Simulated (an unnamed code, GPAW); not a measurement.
# Geometry or basis: what sets the conductance of a Na chain with a Ti atom on top of one atom, part 3 of 4

Wanted: T(E) of a Na chain with a Ti atom on top of one atom at a relaxed geometry in two programs, beside the unrelaxed structure.

GPAW 26.7.0 and the unnamed code; unnamed-code plane waves; relaxation of the junction with the lead ends held; PAW set soft_1 (the session's first sound run).

So far, transmission at the Fermi level (one spin): step 3 (plane-wave reference (PBE)) 0.993. Also open channels of the lead at the Fermi level (one spin): step 3 1.

**4. Double-zeta polarised basis**

Localised orbitals split the wire into layers that couple to their neighbours alone, which is what the Green's function method needs; double zeta with polarisation is the usual level for numbers.

This step: GPAW LCAO, PAW setups; Landauer transmission from Green's functions with principal layers (ASE), zero bias (GPAW 26.7.0).

Contents of run.py:

```python
import json
import numpy as np
from ase import Atoms
from ase.transport.calculators import TransportCalculator
from gpaw import GPAW, FermiDirac
from gpaw.lcao.tools import get_lcao_hamiltonian
from scipy.linalg import eigh

# The junction with lead layers at both ends, along the third cell vector
device = Atoms(
    ['Na', 'Na', 'Na', 'Na', 'Na', 'Na', 'Na', 'Na', 'Ti', 'Na', 'Na', 'Na', 'Na', 'Na', 'Na', 'Na'],
    positions=[
        [4.50000, 4.50000, 1.65000],
        [4.50000, 4.50000, 4.95000],
        [4.50000, 4.50000, 8.25000],
        [4.50000, 4.50000, 11.55000],
        [4.50000, 4.50000, 14.85000],
        [3.96674, 4.51841, 18.32412],
        [5.56388, 4.51238, 21.44814],
        [3.36082, 4.51743, 24.50111],
        [6.55096, 4.51654, 24.69423],
        [5.37920, 4.51172, 27.84765],
        [4.15988, 4.51609, 31.15779],
        [4.50000, 4.50000, 34.65000],
        [4.50000, 4.50000, 37.95000],
        [4.50000, 4.50000, 41.25000],
        [4.50000, 4.50000, 44.55000],
        [4.50000, 4.50000, 47.85000]],
    cell=[[9.0, 0.0, 0.0], [0.0, 9.0, 0.0], [0.0, 0.0, 49.5]],
    pbc=True)

# One principal layer of the lead: the first 4 atoms of the device
lead = Atoms(
    ['Na', 'Na', 'Na', 'Na'],
    positions=[
        [4.50000, 4.50000, 1.65000],
        [4.50000, 4.50000, 4.95000],
        [4.50000, 4.50000, 8.25000],
        [4.50000, 4.50000, 11.55000]],
    cell=[[9.0, 0.0, 0.0], [0.0, 9.0, 0.0], [0.0, 0.0, 13.2]],
    pbc=True)

settings = dict(mode='lcao', basis='dzp', xc='PBE', h=0.2,
                occupations=FermiDirac(0.1), maxiter=250,
                mixer=dict(beta=0.1, nmaxold=8, weight=100.0),
                convergence=dict(density=0.0001))
energies = np.arange(-2, 2 + 1e-9, 0.025)
eta = 0.0001
n1, n2 = 1, 1
# k and -k transmit alike, so half of the mesh across the current serves
mesh = [(i, j) for i in range(n1) for j in range(n2) if (i, j) <= (-i % n1, -j % n2)]
weights = np.array([1 if (i, j) == (-i % n1, -j % n2) else 2 for i, j in mesh]) / (n1 * n2)

# [... helper functions left out ...]
fermi_lead = ground_state(lead, (1, 1, 9), 'lead.txt')
fermi_device = ground_state(device, (1, 1, 2), 'device.txt')
# [... loop over the mesh left out, but for ...]
        # Shift the lead onto the potential of the device's first layer
        shift = ((H[:, 0, 0] - H0[:, 0, 0]) / S0[0, 0]).real.mean()
# [...]
kT = 8.617333e-5 * 300
bias = [0.1, 0.2, 0.5, 1.0, 1.5, 2.0]
# [... integrals and printing left out ...]
```

Launch:

```sh
> OMP_NUM_THREADS=1 OPENBLAS_NUM_THREADS=1 python run.py
```

Numbers of over 12 decimals in the logs are rounded to 6 here.

The program printed:

```text
basis functions: device 284, principal layer 68
Fermi level: lead -2.4844 eV, device -2.3545 eV; lead shifted by -0.0004 eV
largest coupling past the next layer 4.16e-12 eV, largest misfit of the first layer 0.025 eV
  E-E_F (eV)   T (one spin)  channels
    -2.000    1.0072e-09    0.0000
    -1.975    1.1182e-10    0.0000
    -1.950    8.3696e-11    0.0000
    -1.925    7.4328e-11    0.0000
    -1.900    6.9583e-11    0.0000
    -1.875    6.6664e-11    0.0000
    -1.850    6.4651e-11    0.0000
    -1.825    6.3151e-11    0.0000
    -1.800    6.1969e-11    0.0000
    -1.775    6.0998e-11    0.0000
    -1.750    6.0173e-11    0.0000
    -1.725    5.9453e-11    0.0000
    -1.700    5.8811e-11    0.0000
    -1.675    5.8229e-11    0.0000
    -1.650    5.7692e-11    0.0000
    -1.625    5.7191e-11    0.0000
[...]
1.825    1.4962e+00    3.0000
     1.850    1.4762e+00    3.0000
     1.875    1.4575e+00    3.0000
     1.900    1.4468e+00    3.0000
     1.925    1.4450e+00    3.0000
     1.950    1.4503e+00    3.0000
     1.975    1.4602e+00    3.0000
     2.000    1.4721e+00    3.0000
conductance at 300 K: 0.69016 G0 a cell; thermopower 50.37 uV/K
current from the zero-bias T(E) at 0.1 V: 5.1984 uA
current from the zero-bias T(E) at 0.2 V: 10.224 uA
current from the zero-bias T(E) at 0.5 V: 26.729 uA
current from the zero-bias T(E) at 1.0 V: 51.012 uA
current from the zero-bias T(E) at 1.5 V: 73.301 uA
current from the zero-bias T(E) at 2.0 V: 88.13 uA
```

Numbers from this step:

- conductance: 0.6902 G₀
- largest coupling past the next principal layer: 4.16e-12 eV
- largest misfit of the first principal layer: 0.02512 eV
- shift that aligns the lead: -3.90e-4 eV
- basis functions of the junction: 284
- basis functions of a principal layer: 68
- transmission at the Fermi level (one spin): 0.8980

One spin. Table of transmission, zone mean by energy, zero at the Fermi level:

energy (eV), transmission, zone mean and a bar:
```
   -2.000       0.00 
   -1.900       0.00 
   -1.800       0.00 
   -1.700       0.00 
   -1.600       0.00 
   -1.500       0.00 
   -1.400       0.00 
   -1.300       0.00 
   -1.200       0.00 
   -1.100       0.00 
   -1.000       0.00 
   -0.900       0.00 
   -0.800       0.42 ########
   -0.700       0.86 #################
   -0.600       0.97 ###################
   -0.500       0.98 ####################
   -0.450       0.98 ####################
   -0.400       0.98 ####################
   -0.300       0.98 ####################
   -0.200       0.97 ###################
   -0.100       0.99 ####################
    0.000       0.90 ##################
    0.100       0.68 ##############
    0.150       0.74 ###############
    0.200       0.64 #############
    0.300       0.02 
    0.400       0.44 #########
    0.500       0.22 ####
    0.600       0.12 ##
    0.700       0.42 ########
    0.800       0.55 ###########
    0.900       0.62 ############
    1.000       0.67 #############
    1.100       0.73 ###############
    1.150       0.94 ###################
    1.200       0.63 #############
    1.300       0.70 ##############
    1.400       0.72 ##############
    1.500       0.70 ##############
    1.600       0.67 #############
    1.700       0.60 ############
    1.800       1.50 ##############################
    1.900       1.45 #############################
    2.000       1.47 #############################
```

Crossings of the lead's bands, unfolded to its shortest repeat. The open channels, zone mean by energy, zero at the Fermi level:

energy (eV), open channels, zone mean and a bar:
```
   -0.900       0.00 
   -0.800       1.00 ##########
   -0.700       1.00 ##########
   -0.600       1.00 ##########
   -0.500       1.00 ##########
   -0.400       1.00 ##########
   -0.300       1.00 ##########
   -0.200       1.00 ##########
   -0.100       1.00 ##########
    0.000       1.00 ##########
    0.100       1.00 ##########
    0.200       1.00 ##########
    0.300       1.00 ##########
    0.400       1.00 ##########
    0.500       1.00 ##########
    0.600       1.00 ##########
    0.700       1.00 ##########
    0.800       1.00 ##########
    0.900       1.00 ##########
    1.000       1.00 ##########
    1.100       1.00 ##########
    1.200       1.00 ##########
    1.300       1.00 ##########
    1.400       1.00 ##########
    1.500       1.00 ##########
    1.600       1.00 ##########
    1.700       1.00 ##########
    1.800       3.00 ##############################
    1.900       3.00 ##############################
    2.000       3.00 ##############################
```

Not self-consistent under bias; the bias window is split evenly. Table of current through one cell, from the zero-bias transmission by bias:

| bias (V) | current through one cell, from the zero-bias transmission (μA) |
| --- | --- |
| 0.100 | 5.20 |
| 0.200 | 10.2 |
| 0.500 | 26.7 |
| 1.000 | 51.0 |
| 1.500 | 73.3 |
| 2.000 | 88.1 |

Table of transmission of the three most open eigenchannels by energy, zero at the Fermi level:

| energy (eV) | channel 1 | channel 2 | channel 3 |
| --- | --- | --- | --- |
| -1.000 | 3.1e-11 | 0 | 0 |
| -0.800 | 0.417 | 2.2e-9 | 0 |
| -0.600 | 0.966 | 2.2e-11 | 0 |
| -0.400 | 0.981 | 3.1e-11 | 0 |
| -0.200 | 0.966 | 3.0e-11 | 0 |
| 0.000 | 0.898 | 1.8e-11 | 0 |
| 0.200 | 0.637 | 1.9e-10 | 3.6e-11 |
| 0.400 | 0.441 | 2.5e-11 | 0 |
| 0.600 | 0.118 | 2.3e-11 | 0 |
| 0.800 | 0.549 | 1.9e-11 | 0 |
| 1.000 | 0.668 | 1.4e-11 | 0 |
| 1.200 | 0.628 | 2.8e-11 | 0 |
| 1.400 | 0.717 | 1.2e-11 | 0 |
| 1.600 | 0.665 | 8.3e-12 | 0 |
| 1.800 | 0.951 | 0.520 | 0.0270 |
| 2.000 | 0.930 | 0.294 | 0.248 |

At the Fermi level T is 0.898 against 0.993 in plane waves. One computed point stands apart from its neighbours (T = 0.199 at -0.125 eV, between 0.933 and 0.986), which enters the thermal average. Couplings past the next layer reach 4.2e-12 eV, small enough to drop; the matrix elements of the cell's first layer differ from the bulk lead's by up to 0.025 eV. That layer keeps its own values in the calculation, and only beyond it is the lead taken as perfect. The Fermi levels of lead and junction count from different zeros of potential, one for each periodic cell; with both set to zero, the small remaining shift is what aligns them. By hand: G = 0.6902 × 77.48 μS = 53.5 μS, a resistance of 18.7 kΩ; at 0.1 V a linear junction would pass 5.35 μA, and the integral over the bias window gives 5.20 μA.

**5. GPAW, szp: basis = "szp(dzp)"**

One radial function a shell plus polarisation makes the matrices smaller; the question is what that costs.

Changes to run.py since step 4:

```diff
@@ -42,3 +42,3 @@
 
-settings = dict(mode='lcao', basis='dzp', xc='PBE', h=0.2,
+settings = dict(mode='lcao', basis='szp(dzp)', xc='PBE', h=0.2,
                 occupations=FermiDirac(0.1), maxiter=250,
```

The program printed:

```text
basis functions: device 166, principal layer 40
Fermi level: lead -2.5061 eV, device -2.3746 eV; lead shifted by 0.0006 eV
largest coupling past the next layer 4.06e-12 eV, largest misfit of the first layer 0.017 eV
  E-E_F (eV)   T (one spin)  channels
    -2.000    1.7312e-10    0.0000
    -1.975    1.7055e-10    0.0000
    -1.950    1.6875e-10    0.0000
[...]
1.975    1.5047e+00    3.0000
     2.000    1.5232e+00    3.0000
conductance at 300 K: 0.88658 G0 a cell; thermopower 24.03 uV/K
current from the zero-bias T(E) at 0.1 V: 6.6599 uA
current from the zero-bias T(E) at 0.2 V: 12.502 uA
current from the zero-bias T(E) at 0.5 V: 30.727 uA
current from the zero-bias T(E) at 1.0 V: 54.542 uA
current from the zero-bias T(E) at 1.5 V: 76.893 uA
current from the zero-bias T(E) at 2.0 V: 90.056 uA
```

This step gave:

```yaml
conductance: 0.8866 G₀
largest_coupling_past_the_next_principal_layer: 4.06e-12 eV
largest_misfit_of_the_first_principal_layer: 0.01722 eV
shift_that_aligns_the_lead: 6.31e-4 eV
basis_functions_of_the_junction: 166
basis_functions_of_a_principal_layer: 40
transmission_at_the_fermi_level_one_spin: 0.9659
```

The conductance, 0.887 G₀, lies 28 % above that of the dzp run. One computed point stands apart from its neighbours (T = 0.112 at 0.1 eV, between 0.299 and 0.513), which enters the thermal average.

**6. Minimal basis**

One function for each valence shell of the setup, as for a first survey of a large system.

Changes to run.py since step 5:

```diff
@@ -42,3 +42,3 @@
 
-settings = dict(mode='lcao', basis='szp(dzp)', xc='PBE', h=0.2,
+settings = dict(mode='lcao', basis='sz(dzp)', xc='PBE', h=0.2,
                 occupations=FermiDirac(0.1), maxiter=250,
```

The program printed:

```text
basis functions: device 118, principal layer 28
Fermi level: lead -2.4845 eV, device -2.3538 eV; lead shifted by -0.0017 eV
largest coupling past the next layer 4.26e-12 eV, largest misfit of the first layer 0.026 eV
  E-E_F (eV)   T (one spin)  channels
    -2.000    3.7453e-14    0.0000
    -1.975    3.6416e-14    0.0000
    -1.950    3.5589e-14    0.0000
[...]
1.975    1.5365e+00    3.0000
     2.000    1.5563e+00    3.0000
conductance at 300 K: 0.91858 G0 a cell; thermopower 16.01 uV/K
current from the zero-bias T(E) at 0.1 V: 6.9685 uA
current from the zero-bias T(E) at 0.2 V: 13.073 uA
current from the zero-bias T(E) at 0.5 V: 30.185 uA
current from the zero-bias T(E) at 1.0 V: 54.677 uA
current from the zero-bias T(E) at 1.5 V: 76.989 uA
current from the zero-bias T(E) at 2.0 V: 89.816 uA
```

This step gave:

```yaml
conductance: 0.9186 G₀
largest_coupling_past_the_next_principal_layer: 4.26e-12 eV
largest_misfit_of_the_first_principal_layer: 0.02557 eV
shift_that_aligns_the_lead: -0.001722 eV
basis_functions_of_the_junction: 118
basis_functions_of_a_principal_layer: 28
transmission_at_the_fermi_level_one_spin: 0.9619
```

One spin. Table of transmission, zone mean by energy, zero at the Fermi level:

energy (eV), transmission, zone mean and a bar:
```
   -2.000       0.00 
   -1.900       0.00 
   -1.800       0.00 
   -1.700       0.00 
   -1.600       0.00 
   -1.500       0.00 
   -1.400       0.00 
   -1.300       0.00 
   -1.200       0.00 
   -1.100       0.00 
   -1.000       0.00 
   -0.900       0.00 
   -0.800       0.30 ######
   -0.700       0.91 ##################
   -0.600       0.97 ###################
   -0.500       0.99 ###################
   -0.400       0.99 ###################
   -0.375       0.99 ###################
   -0.300       0.99 ###################
   -0.200       0.98 ###################
   -0.100       0.99 ###################
    0.000       0.96 ###################
    0.100       0.36 #######
    0.200       0.67 #############
    0.250       0.73 ##############
    0.300       0.63 ############
    0.400       0.15 ###
    0.425       0.20 ####
    0.500       0.00 
    0.600       0.21 ####
    0.700       0.37 #######
    0.800       0.47 #########
    0.900       0.53 ##########
    1.000       0.59 ###########
    1.100       0.66 #############
    1.175       0.86 #################
    1.200       0.29 ######
    1.300       0.57 ###########
    1.400       0.61 ############
    1.425       0.61 ############
    1.500       0.60 ###########
    1.600       0.55 ###########
    1.700       0.48 #########
    1.800       1.49 #############################
    1.900       1.49 #############################
    2.000       1.56 ##############################
```

The conductance, 0.919 G₀, lies 33 % above that of the dzp run. One computed point stands apart from its neighbours (T = 0.00306 at 0.125 eV, between 0.358 and 0.315), which enters the thermal average.

**7. RPBE in the dzp basis: xc = "RPBE"**

Back in the dzp basis, the functional changes from PBE to RPBE, to set the spread between functionals beside that between bases.

Changes to run.py since step 6:

```diff
@@ -42,3 +42,3 @@
 
-settings = dict(mode='lcao', basis='sz(dzp)', xc='PBE', h=0.2,
+settings = dict(mode='lcao', basis='dzp', xc='RPBE', h=0.2,
                 occupations=FermiDirac(0.1), maxiter=250,
```

The program printed:

```text
basis functions: device 284, principal layer 68
Fermi level: lead -2.4036 eV, device -2.2717 eV; lead shifted by -0.0017 eV
largest coupling past the next layer 2.11e-11 eV, largest misfit of the first layer 0.028 eV
  E-E_F (eV)   T (one spin)  channels
    -2.000    2.6926e-12    0.0000
    -1.975    2.2252e-10    0.0000
    -1.950    9.8822e-11    0.0000
[...]
1.975    1.4579e+00    3.0000
     2.000    1.4693e+00    3.0000
conductance at 300 K: 0.57455 G0 a cell; thermopower 42.02 uV/K
current from the zero-bias T(E) at 0.1 V: 4.7432 uA
current from the zero-bias T(E) at 0.2 V: 10.502 uA
current from the zero-bias T(E) at 0.5 V: 28.473 uA
current from the zero-bias T(E) at 1.0 V: 52.308 uA
current from the zero-bias T(E) at 1.5 V: 74.573 uA
current from the zero-bias T(E) at 2.0 V: 89.777 uA
```

This step gave:

* conductance: 0.5745 G₀
* largest coupling past the next principal layer: 2.11e-11 eV
* largest misfit of the first principal layer: 0.02817 eV
* shift that aligns the lead: -0.001712 eV
* basis functions of the junction: 284
* basis functions of a principal layer: 68
* transmission at the Fermi level (one spin): 0.5989

The conductance, 0.575 G₀, lies 17 % below that of the dzp run. One computed point stands apart from its neighbours (T = 0.100 at -0.15 eV, between 0.929 and 0.985), which enters the thermal average.

**8. Without the relaxation: geometry = "as built"**

The dzp basis with PBE on the structure as first built shows what the relaxation was worth.

Changes to run.py since step 7:

```diff
@@ -17,8 +17,8 @@
         [4.50000, 4.50000, 14.85000],
-        [3.96674, 4.51841, 18.32412],
-        [5.56388, 4.51238, 21.44814],
-        [3.36082, 4.51743, 24.50111],
-        [6.55096, 4.51654, 24.69423],
-        [5.37920, 4.51172, 27.84765],
-        [4.15988, 4.51609, 31.15779],
+        [4.50000, 4.50000, 18.15000],
+        [4.50000, 4.50000, 21.45000],
+        [4.50000, 4.50000, 24.75000],
+        [7.14510, 4.50000, 24.75000],
+        [4.50000, 4.50000, 28.05000],
+        [4.50000, 4.50000, 31.35000],
         [4.50000, 4.50000, 34.65000],
@@ -42,3 +42,3 @@
 
-settings = dict(mode='lcao', basis='dzp', xc='RPBE', h=0.2,
+settings = dict(mode='lcao', basis='dzp', xc='PBE', h=0.2,
                 occupations=FermiDirac(0.1), maxiter=250,
```

The program printed:

```text
basis functions: device 284, principal layer 68
Fermi level: lead -2.4844 eV, device -2.3780 eV; lead shifted by -0.0017 eV
largest coupling past the next layer 4.16e-12 eV, largest misfit of the first layer 0.004 eV
  E-E_F (eV)   T (one spin)  channels
    -2.000    3.6392e-10    0.0000
    -1.975    3.5353e-10    0.0000
    -1.950    3.3371e-10    0.0000
[...]
1.975    1.5870e+00    3.0000
     2.000    1.5980e+00    3.0000
conductance at 300 K: 0.65104 G0 a cell; thermopower 63.24 uV/K
current from the zero-bias T(E) at 0.1 V: 4.9287 uA
current from the zero-bias T(E) at 0.2 V: 9.7253 uA
current from the zero-bias T(E) at 0.5 V: 22.425 uA
current from the zero-bias T(E) at 1.0 V: 42.515 uA
current from the zero-bias T(E) at 1.5 V: 67.455 uA
current from the zero-bias T(E) at 2.0 V: 86.42 uA
```

This step gave:

- conductance: 0.6510 G₀
- largest coupling past the next principal layer: 4.16e-12 eV
- largest misfit of the first principal layer: 0.003994 eV
- shift that aligns the lead: -0.001724 eV
- transmission at the Fermi level (one spin): 0.8238

The conductance, 0.651 G₀, lies 5.7 % below that of the dzp run. One computed point stands apart from its neighbours (T = 0.0172 at 0.05 eV, between 0.503 and 0.187), which enters the thermal average.

**9. The ladder**

Times are wall times on the hardware named with each run. The series side by side:

| no. | run | conductance (G₀) | time | memory (GiB) |
| --- | --- | --- | --- | --- |
| 1 | pw PBE | 0.9231 | 2.3 min | 4.1 |
| 2 | dzp | 0.6902 | – | – |
| 3 | szp | 0.8866 | – | – |
| 4 | sz | 0.9186 | – | – |
| 5 | dzp RPBE | 0.5745 | – | – |
| 6 | asbuilt | 0.6510 | – | – |

(Continued in part 4 of 4.)

[Logs are printed without paths, hosts, clocks, repeated set-up lines and the standing remarks that a program may print on its own settings, such as how far it seeks lower states.]

[Hosts, paths, dates, database ids (printed as entryN), source tags and the programs' standing remarks are cut or masked in the printed files.]
